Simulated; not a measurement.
# C_i (6-fold void) (−2) in a 54-atom cell of SiC (F-43m)

How does the lattice of SiC (F-43m) respond to C_i (6-fold void) at charge −2, and which states lie at the filling edge? The model is a cell of 54 host atoms with 1 C put in.

Calculated with an electronic-structure code; plane-wave PAW DFT, r2SCAN; relaxation and single points of a defect supercell at fixed charge in a uniform background.

### Step 1. The starting structure

The cell holds 55 atoms: 27 Si and 28 C. Cell: a = 9.242 Å, b = 9.242 Å, c = 9.242 Å, α = 60.0°, β = 60.0°, γ = 60.0°. It derives from SiC (space group F-43m). Nearest the centre at fractional (0.208, 0.208, 0.708): C55 at 0.00 Å, C6 at 1.81 Å, Si23 at 1.81 Å, Si11 at 1.81 Å, C24 at 1.81 Å, C12 at 1.81 Å, Si29 at 1.81 Å, C22 at 2.83 Å. The cell carries charge −2.

Screening for the image-charge correction: ε∞ = 7.06, ε0 = 10.43, computed on the host (DFPT, PBEsol, on the r2SCAN cell), and a cell off the functional's own equilibrium shifts the ionic part.

The cell's shortest repeat is 9.2 Å.

The run is spin-polarised, with the moment locked to 2 μB.

### Step 2. Relaxing the atoms, r2SCAN

Random displacements of about 0.05 Å break the site symmetry at the start, so that the relaxation can reach a distorted minimum if there is one. Forces are taken on a 2×2×2 shifted mesh. The cell holds 2 electrons more than the neutral one, with a uniform background that keeps it neutral on the whole. The moment is locked at 2 μB to get this spin state; other moments, where tried, are runs of their own.

Contents of qm2_M2.relax/input.yaml:

```yaml
crystal:
  lattice:
    - [0.0, 6.53488873, 6.53488873]
    - [6.53488873, 0.0, 6.53488873]
    - [6.53488873, 6.53488873, 0.0]
  atoms:
    - { symbol: Si, position: [0.0, 0.0, 0.0] }
    - { symbol: C, position: [0.08333333, 0.08333333, 0.08333333] }
    - { symbol: Si, position: [0.0, 0.0, 0.33333333] }
    - { symbol: C, position: [0.08333333, 0.08333333, 0.41666667] }
    - { symbol: Si, position: [0.0, 0.0, 0.66666667] }
    - { symbol: C, position: [0.08333333, 0.08333333, 0.75] }
    - { symbol: Si, position: [0.0, 0.33333333, 0.0] }
    - { symbol: C, position: [0.08333333, 0.41666667, 0.08333333] }
    - { symbol: Si, position: [0.0, 0.33333333, 0.33333333] }
    - { symbol: C, position: [0.08333333, 0.41666667, 0.41666667] }
    - { symbol: Si, position: [0.0, 0.33333333, 0.66666667] }
    - { symbol: C, position: [0.08333333, 0.41666667, 0.75] }
    - { symbol: Si, position: [0.0, 0.66666667, 0.0] }
    - { symbol: C, position: [0.08333333, 0.75, 0.08333333] }
    - { symbol: Si, position: [0.0, 0.66666667, 0.33333333] }
    - { symbol: C, position: [0.08333333, 0.75, 0.41666667] }
    - { symbol: Si, position: [0.0, 0.66666667, 0.66666667] }
    - { symbol: C, position: [0.08333333, 0.75, 0.75] }
    - { symbol: Si, position: [0.33333333, 0.0, 0.0] }
    - { symbol: C, position: [0.41666667, 0.08333333, 0.08333333] }
    - { symbol: Si, position: [0.33333333, 0.0, 0.33333333] }
    - { symbol: C, position: [0.41666667, 0.08333333, 0.41666667] }
    - { symbol: Si, position: [0.33333333, 0.0, 0.66666667] }
    - { symbol: C, position: [0.41666667, 0.08333333, 0.75] }
    - { symbol: Si, position: [0.33333333, 0.33333333, 0.0] }
    - { symbol: C, position: [0.41666667, 0.41666667, 0.08333333] }
    - { symbol: Si, position: [0.33333333, 0.33333333, 0.33333333] }
    - { symbol: C, position: [0.41666667, 0.41666667, 0.41666667] }
    - { symbol: Si, position: [0.33333333, 0.33333333, 0.66666667] }
    - { symbol: C, position: [0.41666667, 0.41666667, 0.75] }
    - { symbol: Si, position: [0.33333333, 0.66666667, 0.0] }
    - { symbol: C, position: [0.41666667, 0.75, 0.08333333] }
    - { symbol: Si, position: [0.33333333, 0.66666667, 0.33333333] }
    - { symbol: C, position: [0.41666667, 0.75, 0.41666667] }
    - { symbol: Si, position: [0.33333333, 0.66666667, 0.66666667] }
    - { symbol: C, position: [0.41666667, 0.75, 0.75] }
    - { symbol: Si, position: [0.66666667, 0.0, 0.0] }
    - { symbol: C, position: [0.75, 0.08333333, 0.08333333] }
    - { symbol: Si, position: [0.66666667, 0.0, 0.33333333] }
    - { symbol: C, position: [0.75, 0.08333333, 0.41666667] }
    - { symbol: Si, position: [0.66666667, 0.0, 0.66666667] }
    - { symbol: C, position: [0.75, 0.08333333, 0.75] }
    - { symbol: Si, position: [0.66666667, 0.33333333, 0.0] }
    - { symbol: C, position: [0.75, 0.41666667, 0.08333333] }
    - { symbol: Si, position: [0.66666667, 0.33333333, 0.33333333] }
    - { symbol: C, position: [0.75, 0.41666667, 0.41666667] }
    - { symbol: Si, position: [0.66666667, 0.33333333, 0.66666667] }
    - { symbol: C, position: [0.75, 0.41666667, 0.75] }
    - { symbol: Si, position: [0.66666667, 0.66666667, 0.0] }
    - { symbol: C, position: [0.75, 0.75, 0.08333333] }
    - { symbol: Si, position: [0.66666667, 0.66666667, 0.33333333] }
    - { symbol: C, position: [0.75, 0.75, 0.41666667] }
    - { symbol: Si, position: [0.66666667, 0.66666667, 0.66666667] }
    - { symbol: C, position: [0.75, 0.75, 0.75] }
    - { symbol: C, position: [0.208333, 0.208333, 0.708333] }
  host:
    repeats: [3, 3, 3]
    atoms:
      - { symbol: Si, position: [0.0, 0.0, 0.0] }
      - { symbol: C, position: [0.25, 0.25, 0.25] }
total_charge: -2
basis:
  ecutwfc: 500
  xc_grid: 2
hamiltonian:
  xc: r2scan
  pseudopotentials: { kind: paw, paw: { folder: soft_1 } }
kpoints:
  mp_grid: { grid: [2, 2, 2], shift: [0.5, 0.5, 0.5] }
magnetization:
  spin_polarized: true
  initial_magnetization: 2
  spin_locking: { lock_magnetization: hard }
scf:
  occupations: { method: fixed }
  max_iter: 60
output:
  forces: true
  charged_corrections:
    epsilon: 7.06
    static_epsilon: 10.43
    defect_position: [0.208333, 0.208333, 0.708333]
relax:
  f_tol: 0.02
  max_steps: 80
  random_displacement: { amplitude: 0.05, seed: 6893 }
checkpoint:
  write: "../qm2_M2.relax.run"
  compress: false
  write_wavefunctions: true
  write_every: 100000
```

Run with:

```sh
$ dft run input.yaml --threads 4 --pin off --max-ram 7536MiB --backend cpu --events-out ev --progress --plain --runs-dir out
```

Numbers of over 12 decimals in the logs are rounded to 6 here.

Output:

```text
[... repeated set-up lines and file paths are left out, and long positions are rounded to six places ...]
Warning: This run holds its total moment fixed (magnetization.spin_locking.lock_magnetization: hard) and mixes its density by anderson or broyden (scf.mixing.algorithm, typed or taken by auto). [...]
Engine: dft, x86_64-unknown-linux-gnu
Pseudopotentials: kind: paw
Pseudopotential: Si, paw, valence charge 4, recommended cutoff 500 eV (meta_gga), soft_1/Si.paw
Pseudopotential: C, paw, valence charge 4, recommended cutoff 500 eV (meta_gga), soft_1/C.paw
Functional definition: r2SCAN
  parameter k0 = 0.174
  parameter k1 = 0.065
  parameter a1 = 4.9479
  exchange = r2scan_x(k0 = k0, k1 = k1, a1 = a1)
  correlation = r2scan_c
Crystal: 55 atoms, lattice volume = 558.142 Å³
Basis set: ecut = 500 eV, 14163 PW (Γ), exchange–correlation on 144×144×144 points (8 copies of the dense FFT grid, shifted against one another)
Bands: 167, of which v1, the nominal top of the filled ones, is band 111 counted from 1 (110 counted from 0)
Symmetry: 1 space group operations
k-points: 4 of 8 (time reversal used)
Non-local potential: Si, projectors of the file, l = 0: 2, l = 1: 2, l = 2: 1
Non-local potential: C, projectors of the file, l = 0: 2, l = 1: 2, l = 2: 1
PAW form: soft (Blöchl's): semilocal exchange-correlation on the pseudo side does not see the compensation charge
PAW frozen core: Si, regenerated for the run's functional (the file was generated under x = pbe(κ = 0.804, μ = 0.219515), c = pbe(β = 0.066725))
PAW frozen core: C, regenerated for the run's functional (the file was generated under x = pbe(κ = 0.804, μ = 0.219515), c = pbe(β = 0.066725))
PAW one-centre angular grid: Si, 302 points (default); XC on 160 Gauss nodes
PAW one-centre angular grid: C, 302 points (default); XC on 219 of its mesh's 2255 points in the sphere
Initial density: superposition of atomic densities (chi_scale 0.1, normalization cell)
Starting moments: Σ|m| = 2 μB on 55 of 55 sites
Initial wavefunctions: pseudopotential atomic-orbital guess
Functional: x = r2scan, c = r2scan; τ floored in thin density (d = 2e-4 eV/Å³)
SCF iter   1: F=—  HF=-24314.150988 eV  |F-HF|=—  |Δ(HF+E_count)|=         —  Δρ=7.02e-2 (↑7.00e-2 ↓7.02e-2)  dr2=1.37e2  dr2_τ=3.79e0  dr2_m=1.23e-1  M=2.000 μB ∫|m|=2.000 μB  β_m=1.20  ethr=3.10e-3  ⟨swp⟩=5.0  Hψ=4686  notcnv=0  defer=414
preconditioner: auto → Resta (q_TF=auto, 2.340 Å⁻¹)  ε∞=3.9  [insulator: Δε(μ)=0.213 eV  Ē_g=13.696 eV  n_scr=112 (ndim 8)  ℏωp=23.4 eV  f_vac=0.000  ε∞_Penn≈3.9]
spin=Collinear: Resta preconditioning applied to the charge; magnetization (m = ρ↑ − ρ↓) channel mixes plain (no charge-response kernel on spin).
SCF iter   2: F=—  HF=-24288.445814 eV  |F-HF|=—  |Δ(HF+E_count)|=    2.57e1  Δρ=4.07e-2 (↑4.06e-2 ↓4.07e-2)  dr2=4.36e1  dr2_τ=1.87e-1  dr2_m=7.55e-3  M=2.000 μB ∫|m|=2.029 μB  β_m=1.20  ethr=3.10e-3  ⟨swp⟩=3.0  Hψ=2367  notcnv=0  defer=421  κ⁻¹=1.0e0(r=1)
SCF iter   3: F=—  HF=-24280.628466 eV  |F-HF|=—  |Δ(HF+E_count)|=    7.82e0  Δρ=1.64e-2 (↑1.60e-2 ↓1.64e-2)  dr2=4.58e0  dr2_τ=1.75e-2  dr2_m=1.66e-2  M=2.000 μB ∫|m|=2.065 μB  β_m=1.20  ethr=3.10e-3  ⟨swp⟩=3.0  Hψ=1964  notcnv=0  defer=419  κ⁻¹=6.4e-2(r=2)
SCF iter   4: F=—  HF=-24280.849332 eV  |F-HF|=—  |Δ(HF+E_count)|=   2.21e-1  Δρ=1.02e-2 (↑1.02e-2 ↓1.01e-2)  dr2=1.31e0  dr2_τ=8.50e-3  dr2_m=1.09e-3  M=2.000 μB ∫|m|=2.065 μB  β_m=1.20  ethr=2.06e-3  ⟨swp⟩=2.9  Hψ=2200  notcnv=0  defer=423  κ⁻¹=1.4e-2(r=3)
SCF iter   5: F=—  HF=-24281.009276 eV  |F-HF|=—  |Δ(HF+E_count)|=   1.60e-1  Δρ=5.52e-3 (↑5.49e-3 ↓5.52e-3)  dr2=3.97e-1  dr2_τ=2.41e-3  dr2_m=5.09e-4  M=2.000 μB ∫|m|=2.062 μB  β_m=1.20  ethr=5.91e-4  ⟨swp⟩=2.0  Hψ=1023  notcnv=0  defer=432  κ⁻¹=1.7e-3(r=4)
SCF iter   6: F=—  HF=-24281.077939 eV  |F-HF|=—  |Δ(HF+E_count)|=   6.87e-2  Δρ=8.79e-4 (↑8.77e-4 ↓8.79e-4)  dr2=1.19e-2  dr2_τ=1.09e-4  dr2_m=4.86e-4  M=2.000 μB ∫|m|=2.059 μB  β_m=1.20  ethr=1.79e-4  ⟨swp⟩=2.8  Hψ=2017  notcnv=0  defer=432  κ⁻¹=9.2e-5(r=5)
SCF iter   7: F=—  HF=-24281.080898 eV  |F-HF|=—  |Δ(HF+E_count)|=   2.96e-3  Δρ=5.89e-4 (↑5.89e-4 ↓5.63e-4)  dr2=4.69e-3  dr2_τ=3.17e-5  dr2_m=4.64e-5  M=2.000 μB ∫|m|=2.056 μB  β_m=1.20  ethr=5.35e-6  ⟨swp⟩=2.8  Hψ=1855  notcnv=0  defer=432  κ⁻¹=2.3e-5(r=6)
SCF iter   8: F=—  HF=-24281.081185 eV  |F-HF|=—  |Δ(HF+E_count)|=   2.87e-4  Δρ=2.37e-4 (↑2.27e-4 ↓2.37e-4)  dr2=6.17e-4  dr2_τ=9.43e-6  dr2_m=4.63e-5  M=2.000 μB ∫|m|=2.055 μB  β_m=1.20  ethr=2.11e-6  ⟨swp⟩=2.4  Hψ=2097  notcnv=0  defer=432  κ⁻¹=3.6e-6(r=7)
SCF iter   9: F=—  HF=-24281.081627 eV  |F-HF|=—  |Δ(HF+E_count)|=   4.42e-4  Δρ=9.15e-5 (↑9.15e-5 ↓8.38e-5)  dr2=1.24e-4  dr2_τ=1.08e-6  dr2_m=5.12e-6  M=2.000 μB ∫|m|=2.055 μB  β_m=1.20  ethr=2.78e-7  ⟨swp⟩=2.0  Hψ=1836  notcnv=0  defer=432  κ⁻¹=9.5e-7(r=8)
SCF iter  10: F=—  HF=-24281.081683 eV  |F-HF|=—  |Δ(HF+E_count)|=   5.60e-5  Δρ=5.81e-5 (↑4.26e-5 ↓5.81e-5)  dr2=4.56e-5  dr2_τ=2.44e-7  dr2_m=1.73e-6  M=2.000 μB ∫|m|=2.055 μB  β_m=1.20  ethr=5.58e-8  ⟨swp⟩=2.2  Hψ=1831  notcnv=0  defer=432  κ⁻¹=5.2e-7(r=8)
SCF iter  11: F=—  HF=-24281.081690 eV  |F-HF|=—  |Δ(HF+E_count)|=   7.35e-6  Δρ=2.92e-5 (↑2.52e-5 ↓2.92e-5)  dr2=1.14e-5  dr2_τ=6.12e-8  dr2_m=1.33e-7  M=2.000 μB ∫|m|=2.055 μB  β_m=1.20  ethr=2.06e-8  ⟨swp⟩=2.5  Hψ=1833  notcnv=0  defer=432  κ⁻¹=3.9e-6(r=8)
SCF iter  12: F=—  HF=-24281.081692 eV  |F-HF|=—  |Δ(HF+E_count)|=   2.17e-6  Δρ=1.30e-5 (↑1.30e-5 ↓1.06e-5)  dr2=2.16e-6  dr2_τ=1.40e-8  dr2_m=1.02e-7  M=2.000 μB ∫|m|=2.056 μB  β_m=1.20  ethr=4.50e-9  ⟨swp⟩=4.5  Hψ=3820  notcnv=0  κ⁻¹=1.6e-6(r=8)
SCF iter  13: F=-24281.081694 eV  HF=-24281.081693 eV  |F-HF|=6.64e-8  |Δ(HF+E_count)|=   1.14e-6  Δρ=3.70e-6 (↑3.57e-6 ↓3.70e-6)  dr2=2.24e-7  dr2_τ=1.42e-9  dr2_m=9.16e-9  M=2.000 μB ∫|m|=2.056 μB  ethr=9.75e-10  ⟨swp⟩=4.0  Hψ=3165  notcnv=0
SCF 1 converged in 13 iterations: F = -24281.081694 eV  dr2 = 2.24e-7
  greatest PAW one-centre occupation: 0.775 electrons in one spin orbital (limit 2), on the C atom at site 54 (counted from 0), in its partial waves of l = 0
relax step   1: F+E_penalty+E_count = -24281.08169351 eV  Δ(F+E_penalty+E_count) = +0.000e0 eV  max|allowed force component| = 3.233e0 eV/Å  Δτ_max = 0.0000 Å  (13 SCF iters, dr2 threshold 1.00e-5 eV, accepted)
[... the SCF cycles and remarks between the steps are left out from here to the last step ...]
relax step   2: F+E_penalty+E_count = -24282.84552730 eV  Δ(F+E_penalty+E_count) = -1.764e0 eV  max|allowed force component| = 2.665e0 eV/Å  Δτ_max = 0.0630 Å  (7 SCF iters, dr2 threshold 1.00e-4 eV, accepted)
[...]
relax step   8: F+E_penalty+E_count = -24286.95455152 eV  Δ(F+E_penalty+E_count) = -2.142e-1 eV  max|allowed force component| = 1.827e0 eV/Å  Δτ_max = 0.2000 Å  (8 SCF iters, dr2 threshold 1.00e-4 eV, accepted)
relax step   9: F+E_penalty+E_count = -24286.92996861 eV  Δ(F+E_penalty+E_count) = +2.458e-2 eV  max|allowed force component| = 2.090e0 eV/Å  Δτ_max = 0.1530 Å  (7 SCF iters, dr2 threshold 1.00e-4 eV, rejected (line search))
relax step  10: F+E_penalty+E_count = -24287.05944722 eV  Δ(F+E_penalty+E_count) = -1.049e-1 eV  max|allowed force component| = 2.730e-1 eV/Å  Δτ_max = 0.0606 Å  (10 SCF iters, accepted)
relax step  11: F+E_penalty+E_count = -24287.06973740 eV  Δ(F+E_penalty+E_count) = -1.029e-2 eV  max|allowed force component| = 9.972e-2 eV/Å  Δτ_max = 0.0494 Å  (7 SCF iters, dr2 threshold 4.66e-6 eV, accepted)
relax step  12: F+E_penalty+E_count = -24287.07091697 eV  Δ(F+E_penalty+E_count) = -1.180e-3 eV  max|allowed force component| = 8.760e-3 eV/Å  Δτ_max = 0.0046 Å  (6 SCF iters, dr2 threshold 6.21e-7 eV, accepted)
iter 1 solved again at ethr=1.08e-10 eV; its pass at ethr=3.10e-3 eV (dr2=2.41e-7 eV) is discarded
SCF iter   1: F=—  HF=-24287.070917 eV  |F-HF|=—  |Δ(HF+E_count)|=         —  Δρ=3.96e-6 (↑3.93e-6 ↓3.96e-6)  dr2=2.41e-7  dr2_τ=1.41e-9  dr2_m=3.07e-9  M=2.000 μB ∫|m|=2.099 μB  β_m=1.20  ethr=1.08e-10  ⟨swp⟩=1.0  Hψ=3144  notcnv=0  defer=405
SCF iter   2: F=—  HF=-24287.070917 eV  |F-HF|=—  |Δ(HF+E_count)|=   4.19e-8  Δρ=2.85e-6 (↑2.85e-6 ↓2.85e-6)  dr2=1.25e-7  dr2_τ=6.83e-10  dr2_m=2.22e-10  M=2.000 μB ∫|m|=2.099 μB  β_m=1.20  ethr=1.08e-10  ⟨swp⟩=2.0  Hψ=953  notcnv=0  defer=405  κ⁻¹=1.0e0(r=1)
SCF iter   3: F=-24287.070917 eV  HF=-24287.070917 eV  |F-HF|=1.02e-8  |Δ(HF+E_count)|=   5.29e-8  Δρ=9.70e-7 (↑9.70e-7 ↓9.46e-7)  dr2=1.50e-8  dr2_τ=1.60e-10  dr2_m=2.98e-10  M=2.000 μB ∫|m|=2.099 μB  ethr=4.50e-11  ⟨swp⟩=4.0  Hψ=3452  notcnv=0
SCF 13 converged in 3 iterations: F = -24287.070917 eV  dr2 = 1.50e-8
relax step  13: F+E_penalty+E_count = -24287.07091702 eV  Δ(F+E_penalty+E_count) = -4.956e-8 eV  max|allowed force component| = 8.792e-3 eV/Å  Δτ_max = 0.0000 Å  (3 SCF iters, accepted)
NSCF: frozen V_eff on 4 k-points
the band table was solved once a step of the walk had ended and its energy, with any forces and stress, was formed, with the checks that follow a solve (7832 applications of the Hamiltonian). They found nothing against the state; [...]
iter 1 solved again at ethr=6.78e-12 eV; its pass at ethr=3.10e-3 eV (dr2=1.51e-8 eV) is discarded
SCF iter   1: F=—  HF=-24287.070917 eV  |F-HF|=—  |Δ(HF+E_count)|=         —  Δρ=9.70e-7 (↑9.70e-7 ↓9.46e-7)  dr2=1.50e-8  dr2_τ=1.60e-10  dr2_m=2.97e-10  M=2.000 μB ∫|m|=2.099 μB  β_m=1.20  ethr=6.78e-12  ⟨swp⟩=1.0  Hψ=3736  notcnv=0
SCF iter   2: F=-24287.070917 eV  HF=-24287.070917 eV  |F-HF|=6.00e-9  |Δ(HF+E_count)|=   5.65e-9  Δρ=7.27e-7 (↑7.27e-7 ↓7.25e-7)  dr2=9.19e-9  dr2_τ=4.69e-11  dr2_m=2.61e-11  M=2.000 μB ∫|m|=2.099 μB  ethr=6.78e-12  ⟨swp⟩=3.0  Hψ=2909  notcnv=0
SCF 14 converged in 2 iterations: F = -24287.070917 eV  dr2 = 9.19e-9
NSCF: frozen V_eff on 4 k-points
the band table was solved once a step of the walk had ended and its energy, with any forces and stress, was formed, with the checks that follow a solve (4982 applications of the Hamiltonian). They found nothing against the state; [...]
SCF converged after 2 iterations
Stability not checked: this state was not tested for a lower state beside it, because the mixer in use, unlike msr1, does not test its closes by its own steps (another_mixer; see scf.mixing.algorithm and scf.lower_state_search)
Magnetization: 2.0000 μB (112.0000 up, 110.0000 down)
Absolute magnetization: 2.1020 μB (∫|ρ↑−ρ↓|, with the PAW one-centre terms)
Spin contamination: 0.0101 ħ² per cell (⟨S²⟩ above its minimum at these occupations)
Per-site moments (μB) at R_I (Å): [(0.00433514, 0.769576), (-0.00156042, 0.781047), (0.00350737, 0.775494), [... 52 left out ...]
Free energy (F): -24287.070917 eV
Harris-Foulkes:  -24287.070917 eV  (|F-HF|=6.00e-9)
Internal energy: -24287.070917 eV  (E = F + TS)
E sigma→0 (E₀):  -24287.070917 eV
Fermi energy:    11.933198 (↑ 11.954417, ↓ 11.017250) eV
--- Per-component energies (eV) ---
  E_band       = 738.741674
  E_kinetic    = 3762.468347
  E_local      = -2692.531534  (includes V_loc(G=0)·N_el)
  E_nonlocal   = 1223.537277
  E_hartree    = 921.589714
  E_xc         = -2814.780781
  E_vxc        = -3287.016510  (∫ρ·V_xc dr)
  E_paw        = -16843.059349  (= ΣΔE_a)
  E_vpaw       = -264.834400  (= ΣTr[D̂ρ^β])
  E_aug_tail   = 0.000397  (compensation charges beyond the density's cutoff)
  E_vtau       = 153.938651  (kinetic-family band-sum trace: ∫τ·v_τ [+ j·A + Jᵃ·Aᵃ] dr)
  E_ewald      = -7841.537626
  E_core_change = -2.757362  (= ΣΔE_core)
  E_smearing   = -0.000000  (= −TS)
  E_closure    = 0.000000  (closes the sum)
  E_deformation_potential = -36.594934  (in the stress; not in F)
  Σ components = -24287.070917   (vs F -24287.070917, Δ=0.00e0)
--- Forces (eV/Å), atoms counted from 1 ---
  atom   1  Si     0.00534136    -0.00122529    -0.00288021
  atom   2  C     -0.00345718     0.00027485     0.00347511
  [... 3 atoms left out ...]
  atom   6  C     -0.00096832     0.00229961    -0.00641755
  [... 3 atoms left out ...]
  atom  10  C      0.00129352     0.00152336     0.00048802
  atom  11  Si     0.00153047    -0.00077110     0.00344576
  atom  12  C      0.00509408    -0.00190830     0.00364662
  [... 9 atoms left out ...]
  atom  22  C     -0.00731178     0.00262925    -0.00089530
  atom  23  Si     0.00185443     0.00858617    -0.00052760
  atom  24  C      0.00318821     0.00538959     0.00388928
  [... 4 atoms left out ...]
  atom  29  Si    -0.00739559    -0.00521788    -0.00761471
  [... 25 atoms left out ...]
  atom  55  C      0.00094742     0.00443447     0.00055967
  max |Σ_I F_I| component: 5.06e-3 eV/Å
--- Charged-cell corrections in eV (Makov–Payne, q = -2.000 e, ε = 10.430) ---
  F (periodic)     = -24287.070917  (uncorrected; the corrections below are reported, never added to it)
  E_corr1          = +0.968625  (monopole, q²α_M/2εL)
  F Makov-Payne    = -24286.102292  (F + E_corr1; no measured alignment; for a localised charge, not one spread in a band: unchecked)
  no potential alignment in this run, which stands beside a crystal: run the host's input off dft write-host-input, and read the two finished runs by dft place-levels (neither reads a slab, a wire or a sheet, whose cell leaves a vacuum)
--- Band table (eV; the first three rows and the last of 8) ---
  k-point 0 ↑: bands = ["-6.9826", "-6.1388", "-5.4700", "-4.9288", [... 159 left out ...] "18.3559", "18.5463", "18.5986", "18.7139"]
  k-point 1 ↑: bands = ["-6.7934", "-6.1505", "-5.8519", "-5.4380", [... 159 left out ...] "18.1972", "18.2913", "18.3774", "18.4441"]
  [... further k-points left out ...]
--- Relaxed structure (13 steps of the walk, 12 accepted, 0 SCFs on fresh bases) ---
  F+E_penalty+E_count = -24287.07091702 eV   max|allowed force component| = 8.792e-3 eV/Å
  atoms:
    - { symbol: Si, position: [-0.001591, 0.001183, -0.002281] }
    - { symbol: C, position: [0.083395, 0.085130, 0.080187] }
    [... 3 atoms left out ...]
    - { symbol: C, position: [0.065196, 0.082388, 0.751243] }
    [... 3 atoms left out ...]
    - { symbol: C, position: [0.082518, 0.416155, 0.418470] }
    - { symbol: Si, position: [0.000697, 0.331530, 0.669080] }
    - { symbol: C, position: [0.077053, 0.422991, 0.752736] }
    [... 9 atoms left out ...]
    - { symbol: C, position: [0.415294, 0.082395, 0.401128] }
    - { symbol: Si, position: [0.309763, -0.012779, 0.645688] }
    - { symbol: C, position: [0.441269, 0.098120, 0.777237] }
    [... 4 atoms left out ...]
    - { symbol: Si, position: [0.329196, 0.339769, 0.665133] }
    [... 25 atoms left out ...]
    - { symbol: C, position: [0.344790, 0.127791, 0.680587] }
```

It took 11 min on 4 threads of Intel Xeon Platinum 8259CL at 2.50GHz (Skylake/Cascade Lake), shared host; peak memory 3.4 GiB; 39 min of CPU time.

The steps of the relaxation:

```tsv
step	energy less that of the first step (eV)	largest force component (eV/Å)
1	0.0000	3.2331
2	-1.7638	2.6645
3	-3.3375	2.2875
4	-4.0938	2.0809
5	-4.7913	1.1776
6	-5.3400	1.1633
7	-5.6587	1.8857
8	-5.8729	1.8269
9	-5.8483	2.0896
10	-5.9778	0.2730
11	-5.9880	0.0997
12	-5.9892	0.0088
13	-5.9892	0.0088
```

Relaxation step 9 was tried and not accepted.

The atoms that moved most (Å, from the sites as typed, ahead of the random displacement, the mean shift of all atoms taken out):

```tsv
atom	dx	dy	dz	length
C55	-0.708	0.714	0.363	1.068
C24	0.275	0.342	0.255	0.507
Si23	-0.221	-0.288	-0.240	0.435
C6	0.002	-0.107	-0.128	0.167
C22	-0.108	-0.107	-0.018	0.153
Si19	0.071	0.070	0.014	0.101
Si41	0.034	0.070	0.051	0.093
Si5	-0.003	-0.052	-0.046	0.069
```

The largest force component ends at 0.0088 eV/Å, within the tolerance of 0.02 eV/Å. The energy fell by 5.99 eV, counted from the randomly displaced start.

Neighbours of C55 at the end:

```tsv
atom	distance (Å)
C24	1.405
Si23	1.685
Si29	1.827
C22	2.529
C6	2.530
Si41	2.621
Si19	2.622
C28	2.725
C12	2.726
```

Among the bonds that opened: C24–Si23 1.89 to 2.82 Å.

Among the atoms that came to bonding distance: C24–C55 1.41 Å (from 1.81).

(Continued in part 2 of 2.)

[Logs are printed without paths, hosts, clocks, repeated set-up lines and the standing remarks that a program may print on its own settings, such as how far it seeks lower states.]

[Hosts, paths, dates, database ids (printed as entryN), source tags and the programs' standing remarks are cut or masked in the printed files.]

[A defect's name tells the site on which it was built; relaxed atoms can leave that site.]

[For some hosts the program warned that the k-mesh of the response run may be too coarse for force constants and the static dielectric constant; such warnings are not shown here.]
